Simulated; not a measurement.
## Quasiparticle gap of SrCl2 (fluorite (111) film, 3 layers)

How far does one-shot GW move the LDA gap of SrCl2 (fluorite (111) film, 3 layers)?

Method: LDA, then G0W0 on it, plane waves, PAW.

Most raw output is cut from this account.

## Step 1: The structure

The cell holds 9 atoms: 6 Cl and 3 Sr. Its edges and angles: a = 4.933 Å, b = 4.933 Å, c = 47.300 Å, α = 90.0°, β = 90.0°, γ = 120.0°. It derives from SrCl2. Vacuum lies along c.

Structure file:

```cif
data_structure
_symmetry_space_group_name_H-M 'P 1'
_symmetry_Int_Tables_number 1
_cell_length_a 4.9333
_cell_length_b 4.9333
_cell_length_c 47.3000
_cell_angle_alpha 90.000
_cell_angle_beta 90.000
_cell_angle_gamma 120.000
_cell_volume 996.92
loop_
_atom_site_label
_atom_site_type_symbol
_atom_site_fract_x
_atom_site_fract_y
_atom_site_fract_z
_atom_site_occupancy
Cl1 Cl 0.66667 0.33333 0.56387 1
Sr2 Sr 0.00000 0.00000 0.58516 1
Cl3 Cl 0.33333 0.66667 0.60645 1
Cl4 Cl 0.33333 0.66667 0.47871 1
Sr5 Sr 0.66667 0.33333 0.50000 1
Cl6 Cl 0.00000 0.00000 0.52129 1
Cl7 Cl 0.00000 0.00000 0.39355 1
Sr8 Sr 0.33333 0.66667 0.41484 1
Cl9 Cl 0.66667 0.33333 0.43613 1
```

The start is a generated structure, not a measured one. The default PAW set here is soft_2. Its files were made with PBE. The Coulomb interaction is cut off across the vacuum.

## Step 2: Relaxation

The structure is relaxed first.

This step: DFT, LDA, plane waves, PAW.

File input.yaml:

```yaml
crystal:
  lattice:
    - [4.9332718803, 0.0, 0.0]
    - [-2.4666359402, 4.2723387721, 0.0]
    - [0.0, 0.0, 47.3]
  atoms:
    - { symbol: Cl, position: [0.6666666667, 0.3333333333, 0.5638689158] }
    - { symbol: Sr, position: [0.0, 0.0, 0.5851585544] }
    - { symbol: Cl, position: [0.3333333333, 0.6666666667, 0.606448193] }
    - { symbol: Cl, position: [0.3333333333, 0.6666666667, 0.4787103614] }
    - { symbol: Sr, position: [0.6666666667, 0.3333333333, 0.5] }
    - { symbol: Cl, position: [0.0, 0.0, 0.5212896386] }
    - { symbol: Cl, position: [0.0, 0.0, 0.393551807] }
    - { symbol: Sr, position: [0.3333333333, 0.6666666667, 0.4148414456] }
    - { symbol: Cl, position: [0.6666666667, 0.3333333333, 0.4361310842] }
  periodic: [true, true, false]
kpoints:
  mp_grid: { grid: [6, 6, 1] }
hamiltonian:
  xc: lda
scf:
  occupations: { method: fermi_dirac, width: 0.02 }
relax:
  f_tol: 0.02
  max_steps: 100
```

The run is started by

```console
$ dft run input.yaml --threads 4 --pin off --max-ram 17510MiB --backend cpu --events-out ev --progress --plain --runs-dir out
```

Wall time 22 s (4 threads of Arm Neoverse V1, shared host); peak memory 1.4 GiB; 85 s of CPU time.

Step by step:

```
step  energy less that of the first step (eV)  largest force component (eV/Å)
   1                                   0.0000                          0.3554
   2                                  -0.0927                          0.1405
   3                                  -0.1098                          0.0872
   4                                  -0.1116                          0.0031
   5                                  -0.1116                          0.0031
```

The run keeps the 12 symmetry operations that it works with, so distortions that break them were not tested.

The atoms that moved most (Å):

| atom | dx | dy | dz | length |
| --- | --- | --- | --- | --- |
| Cl3 | 0.000 | 0.000 | -0.281 | 0.281 |
| Cl7 | 0.000 | 0.000 | 0.281 | 0.281 |
| Sr8 | 0.000 | 0.000 | 0.247 | 0.247 |
| Sr2 | 0.000 | 0.000 | -0.247 | 0.247 |
| Cl9 | 0.000 | 0.000 | 0.130 | 0.130 |
| Cl1 | 0.000 | 0.000 | -0.130 | 0.130 |
| Cl4 | 0.000 | 0.000 | 0.100 | 0.100 |
| Cl6 | 0.000 | 0.000 | -0.100 | 0.100 |

## Step 3: The LDA band structure

Levels along a band path and on the mesh show where this functional puts the band edges.

The cell differs from the one that the last finished run ended in (c 47.300 → 42.200 Å).

File input.yaml:

```yaml
crystal:
  lattice:
    - [4.9332718803, 0.0, 0.0]
    - [-2.4666359402, 4.2723387721, 0.0]
    - [0.0, 0.0, 42.2]
  atoms:
    - { symbol: Cl, position: [0.6666666667, 0.3333333333, 0.5685053322] }
    - { symbol: Sr, position: [0.0, 0.0, 0.5896066622] }
    - { symbol: Cl, position: [0.3333333333, 0.6666666667, 0.612664676] }
    - { symbol: Cl, position: [0.3333333333, 0.6666666667, 0.4785028451] }
    - { symbol: Sr, position: [0.6666666667, 0.3333333333, 0.5] }
    - { symbol: Cl, position: [0.0, 0.0, 0.5214971549] }
    - { symbol: Cl, position: [0.0, 0.0, 0.387335324] }
    - { symbol: Sr, position: [0.3333333333, 0.6666666667, 0.4103933378] }
    - { symbol: Cl, position: [0.6666666667, 0.3333333333, 0.4314946678] }
  periodic: [true, true, false]
kpoints:
  mp_grid: { grid: [6, 6, 1] }
  band_path:
    path:
      - [0, 0, 0]
      - [0.5, 0, 0]
      - [0.3333333333333, 0.3333333333333, 0]
      - [0, 0, 0]
    npoints: 10
hamiltonian:
  xc: lda
scf:
  occupations: { method: fermi_dirac, width: 0.02 }
  n_extra_bands: 7
output:
  eigenvalues: true
  forces: true
  stress: true
  write_density: true
  write_potential: true
  elf: true
  volumetric_format: npy
```

Wall time 20 s (4 threads); peak memory 1.4 GiB; 78 s of CPU time.

This step gave:

```yaml
filled_bands: 36
gap: 5.018 eV
valence_top_at: M
conduction_bottom_at: Γ
least_direct_gap: 5.295 eV
cell_height: 42.2 Å
thickness_between_outer_atoms: 9.509 Å
ionisation_potential_top_face: 7.188 eV
electron_affinity_top_face: 2.170 eV
```

Over mesh and path the gap is 5.018 eV, from k = (0.500, 0.000, 0.000) to k = Γ. The least direct gap found is 5.295 eV, at k = Γ. The program's warnings for this run: xc potential rough in thin density.

Electronic bands along the path, in eV, zero at the top of the highest nominally filled band:

```csv
point,band 33,band 34,band 35,band 36,band 37,band 38,band 39,band 40
Γ,-0.39,-0.39,-0.28,-0.28,5.02,5.42,5.95,5.95
halfway,-0.37,-0.32,-0.25,-0.19,5.71,5.83,6.12,6.14
M,-0.41,-0.35,-0.12,0.00,5.38,5.93,6.35,6.44
halfway,-0.40,-0.21,-0.14,-0.04,5.59,5.95,6.37,6.37
K,-0.31,-0.22,-0.12,-0.12,5.83,5.83,6.36,6.52
halfway,-0.34,-0.32,-0.24,-0.15,5.85,5.97,6.00,6.21
Γ,-0.39,-0.39,-0.28,-0.28,5.02,5.42,5.95,5.95
```

ELF in the ca plane at fractional y = 0.000, with atoms of Sr and Cl within 0.2 Å of it. It is the smooth field of the valence electrons, not physical close to the nuclei.

Values, 7 rows by 16 columns, each cell a mean:
```
0.00 0.00 0.00 0.00 0.01 0.20 0.74 0.76 0.78 0.16 0.00 0.15 0.79 0.76 0.48 0.65
0.00 0.00 0.00 0.00 0.01 0.11 0.51 0.72 0.37 0.05 0.02 0.05 0.38 0.67 0.19 0.20
0.00 0.00 0.00 0.00 0.00 0.02 0.11 0.12 0.05 0.16 0.07 0.16 0.05 0.07 0.14 0.19
0.00 0.00 0.00 0.00 0.00 0.00 0.01 0.01 0.05 0.23 0.10 0.22 0.05 0.02 0.26 0.30
0.00 0.00 0.00 0.00 0.00 0.03 0.21 0.27 0.07 0.12 0.06 0.12 0.07 0.18 0.10 0.12
0.00 0.00 0.00 0.00 0.01 0.14 0.60 0.81 0.54 0.05 0.01 0.05 0.55 0.79 0.29 0.36
0.00 0.00 0.00 0.00 0.01 0.22 0.76 0.65 0.81 0.20 0.00 0.19 0.80 0.65 0.51 0.65
```
Columns run along c (16.0 Å, from fractional 0.21 to 0.59 of the cell), rows up along a (4.9 Å). Atoms in or near the plane, at fractional coordinates: Cl at (0.52, 0.00), Cl at (0.39, 0.00).

Electrostatic potential energy in the ca plane at fractional y = 0.000, with atoms of Sr and Cl within 0.2 Å of it. With pseudopotentials it is smooth inside the atoms' cores, unlike the true potential.

Ten even steps from '0' (-47 eV) to '9' (0 eV), each cell a mean:
```
99999999999999999972001799999999995000488720
99999999999999999996336999999999998424799852
99999999999999999999889999999999999888999887
99999999999999999999999999999999999999999998
99999999999999999999999999999999999999999999
99999999999999999999998889999999888899999999
99999999999999999999998889999999888899999999
99999999999999999999999889999999988999999999
99999999999999999999999999999999999999999999
99999999999999999999999999999999999999999988
99999999999999999998668999999999998767899874
99999999999999999984003899999999996101688730
99999999999999999971001799999999984000388610
```
Columns run along c (16.0 Å, from fractional 0.21 to 0.59 of the cell; values clipped at the 3rd and 97th percentile), rows up along a (4.9 Å). Atoms in or near the plane, at fractional coordinates: Cl at (0.52, 0.00), Cl at (0.39, 0.00).

## Step 4: One-shot GW

G0W0 replaces the xc potential by a self-energy built once from the orbitals of the start. Levels are corrected in the window of bands that the input names, at points of the mesh.

This step: G0W0 on LDA, plane waves, PAW.

input.yaml, the sections that differ from step 3:

```yaml
kpoints:
  mp_grid: { grid: [3, 3, 1] }
scf:
  occupations: { method: fixed }
  convergence: { dr2_threshold: 1.0e-10 }
gw:
  n_empty_bands: 1058
  ecut_chi: 65.0
  qp_bands: [v3, c3]
  qp_kpoints: band_edges
  screening: { model: contour_deformation }
# crystal, hamiltonian: as in step 3
# output: removed
```

It took 8.7 min on 4 threads; peak memory 10 GiB.

This step gave:

| Property | Result |
| --- | --- |
| bands summed | 1094 |
| plane waves in the screening matrix | 1081 |
| q-points in the mesh | 9 |
| G0W0 gap over the corrected points | 7.845 eV |
| k of the valence top | 0, 0.3333, 0 |
| k of the conduction bottom | 0, 0, 0 |
| starting gap on the mesh | 5.112 eV |
| Z at the valence top | 0.8004 |
| Z at the conduction bottom | 0.8692 |
| least direct G0W0 gap over the corrected points | 8.009 eV |

Over all 3 irreducible mesh points the G0W0 gap is 7.845 eV, from k = (0.000, 0.333, 0.000) to k = Γ. The LDA gap of this run on the mesh is 5.112 eV. The two states that bound the G0W0 gap lie that far apart at the start, so the correction of the gap is 7.845 − 5.112 = +2.733 eV. The start of this run differs from the step before in mesh (6×6×1 and 3×3×1).

Labels follow the order of the start: v1 is the top filled band, c1 the lowest empty one; levels that stay degenerate share a row, the window can cut a multiplet, doubted levels are not marked in this list, bands outside the window were not corrected, and the list may be a part of the corrected levels. Levels before and after the correction, in eV, zero at the valence-band top of each column:

```
           conduction bottom  valence top
Kohn-Sham               5.11         0.00
     G0W0               7.84         0.00
```

```
                    level  occupation  energy (eV)
Kohn-Sham            Γ v3           2       -0.296
Kohn-Sham         Γ v2-v1           2       -0.183
Kohn-Sham            Γ c1           0        5.112
Kohn-Sham            Γ c2           0        5.514
Kohn-Sham            Γ c3           0        6.045
Kohn-Sham  (0 0.333 0) v3           2       -0.255
Kohn-Sham  (0 0.333 0) v2           2       -0.100
Kohn-Sham  (0 0.333 0) v1           2        0.000
Kohn-Sham  (0 0.333 0) c1           0        5.670
Kohn-Sham  (0 0.333 0) c2           0        6.121
Kohn-Sham  (0 0.333 0) c3           0        6.261
     G0W0            Γ v3           2       -0.341
     G0W0         Γ v2-v1           2       -0.164
     G0W0            Γ c1           0        7.845
     G0W0            Γ c2           0        8.207
     G0W0            Γ c3           0        9.375
     G0W0  (0 0.333 0) v3           2       -0.223
     G0W0  (0 0.333 0) v2           2       -0.183
     G0W0  (0 0.333 0) v1           2        0.000
     G0W0  (0 0.333 0) c1           0        8.792
     G0W0  (0 0.333 0) c2           0        9.346
     G0W0  (0 0.333 0) c3           0        9.123
```

The parts of the quasiparticle energy for the two states that bound the G0W0 gap, in eV on the run's own scale (QP = start + Σx + Σc − Vxc, with Σc at the quasiparticle energy):

| edge | k | band | start | Σx | Σc | Vxc | Z | QP |
| --- | --- | --- | --- | --- | --- | --- | --- | --- |
| valence top | (0.000, 0.333, 0.000) | 36 | −7.281 | −20.716 | 2.593 | −16.601 | 0.800 | −8.802 |
| conduction bottom | Γ | 37 | −2.169 | −4.239 | −2.852 | −8.303 | 0.869 | −0.958 |

## Step 5: Spin-orbit coupling in LDA

This run has two-component orbitals with spin-orbit coupling.

This step: DFT, LDA with spin-orbit coupling, plane waves, PAW.

input.yaml, the sections that differ from step 4:

```yaml
kpoints:
  mp_grid: { grid: [6, 6, 1] }
  band_path:
    path: [[0.0, 0.0, 0.0], [0.5, 0.0, 0.0], [0.3333333333, 0.3333333333, 0.0]]
    npoints: 1
scf:
  occupations: { method: fixed }
  n_extra_bands: 14
magnetization:
  noncollinear: true
  spin_orbit: true
output:
  eigenvalues: true
  forces: true
  stress: true
# crystal, hamiltonian: as in step 4
# gw: removed
```

It took 87 s on 4 threads; peak memory 3.9 GiB.

This step gave:

```yaml
gap: 5.017 eV
valence_top_at: M
conduction_bottom_at: Γ
least_direct_gap: 5.245 eV
cell_height: 42.2 Å
thickness_between_outer_atoms: 9.509 Å
ionisation_potential_top_face: 7.186 eV
electron_affinity_top_face: 2.169 eV
```

Over mesh and listed points the gap is 5.017 eV, from k = (0.500, 0.000, 0.000) to k = Γ. The least direct gap found is 5.245 eV, at k = Γ. LDA+SOC against LDA: 5.017 − 5.018 = −0.001 eV, with the same mesh, set of files (read in its fully relativistic form for the spin-orbit run) and cutoff, and both edges at the same k points. The spin-orbit run sees mesh and listed points alone, so its gap is an upper bound: the coupling can move an edge off these points, and the change over the zone, its sign included where it is small, is not known.

## Step 6: The runs together

Each gap is the least one over the points named; times are wall times on shared hosts, not benchmarks. A G0W0 time includes the run's own self-consistent start. Runs with listed points see these and the mesh alone, so an edge that moves elsewhere is missed. Rows marked * are further runs, not shown as steps, whose inputs differ from the G0W0 step on the same start in the columns given; solver thresholds can differ too.

| level | mesh | files, cutoff | bands summed, screening | points | gap (eV) | valence top | conduction bottom | least direct gap (eV) | time |
| --- | --- | --- | --- | --- | --- | --- | --- | --- | --- |
| LDA | 6×6×1 | soft_2 PAW, 420 eV | - | mesh and path | 5.018 | (0.500, 0.000, 0.000) | Γ | 5.295 | 20 s |
| LDA+SOC | 6×6×1 | soft_2 PAW, 420 eV | - | mesh and listed points | 5.017 | (0.500, 0.000, 0.000) | Γ | 5.245 | 87 s |
| G0W0@LDA* | 3×3×1 | soft_2 PAW, 420 eV | 472, 36 eV | all 3 irreducible mesh points | 7.696 | (0.000, 0.333, 0.000) | Γ | 7.853 | 1.7 min |
| G0W0@LDA | 3×3×1 | soft_2 PAW, 420 eV | 1094, 65 eV | all 3 irreducible mesh points | 7.845 | (0.000, 0.333, 0.000) | Γ | 8.009 | 8.7 min |

## Step 7: What came out

```yaml
lda_gap_over_mesh_and_path: 5.018 eV, from k = (0.500, 0.000, 0.000) to k = Γ
g0w0_lda_gap_over_all_3_irreducible_mesh_points: 7.845 eV, from k = (0.000, 0.333, 0.000) to k = Γ
lda_soc_gap_over_mesh_and_listed_points: 5.017 eV
gw_settings: 3×3×1 mesh, 1058 empty bands, screening to 65 eV
known_limits: finite bands, screening cutoff and k mesh; no spin-orbit coupling in G0W0; screening cutoff under 40 eV in some runs
```

**Reading.** Over all 3 irreducible mesh points the G0W0 gap is 7.845 eV, from k = (0.000, 0.333, 0.000) to k = Γ. The LDA gap of this run on the mesh is 5.112 eV. The two states that bound the G0W0 gap lie that far apart at the start, so the correction of the gap is 7.845 − 5.112 = +2.733 eV. The valence state moves by −8.802 − (−7.281) = −1.521 eV and the conduction state by −0.958 − (−2.169) = +1.211 eV, on the run's own scale; with 472 bands the edge states move by −1.318 and +1.267 eV, so the split between the edges depends on the bands and cutoff. Over mesh and path, LDA puts the valence top at k = (0.500, 0.000, 0.000), where no G0W0 correction was computed. The G0W0 gap over the whole zone is therefore not known from this run; at its settings it can only be equal to or under the 7.845 eV found, and no correction is carried over from another point. For the start itself the gap is 5.018 eV over mesh and path and 5.112 eV on the mesh of the G0W0 run, in runs that differ in mesh (6×6×1 and 3×3×1). From 472 bands and 36 eV to 1094 bands and 65 eV the gap moves by 7.845 − 7.696 = +0.149 eV; bands and screening cutoff rise together, so their parts are not told apart. Two runs can't test a law of convergence, so the limit is not known. LDA+SOC against LDA: 5.017 − 5.018 = −0.001 eV, with the same mesh, set of files (read in its fully relativistic form for the spin-orbit run) and cutoff, and both edges at the same k points. The spin-orbit run sees mesh and listed points alone, so its gap is an upper bound: the coupling can move an edge off these points, and the change over the zone, its sign included where it is small, is not known. What spin-orbit coupling does to the G0W0 levels was not computed, so no sum with the G0W0 gap is formed. The G0W0 runs are scalar-relativistic. No pair of G0W0 runs that differ in the mesh alone is shown (3×3×1 is a supercell whose nearest images lie 15 Å apart), so the error from the mesh is not known here. G0W0 is shown with one set of atomic data (soft_2 PAW), so the error from the files is not known here. A screening cutoff under 40 eV is crude: G0W0@LDA with 472 bands at 36 eV.

[Paths, hosts, dates, memory and timing lines, banners, echoed tables and standing remarks are left out of the program output.]

[Logs are printed without paths, hosts, clocks, repeated set-up lines and the standing remarks that a program may print on its own settings, such as how far it seeks lower states.]

[Runs of the session that timed out or met a known fault of the program may be left out.]

[Cells called generated may have been cut or substituted from an entry of the Crystallography Open Database or the Materials Project.]

[Hosts, paths, dates, database ids (printed as entryN), source tags and the programs' standing remarks are cut or masked in the printed files.]
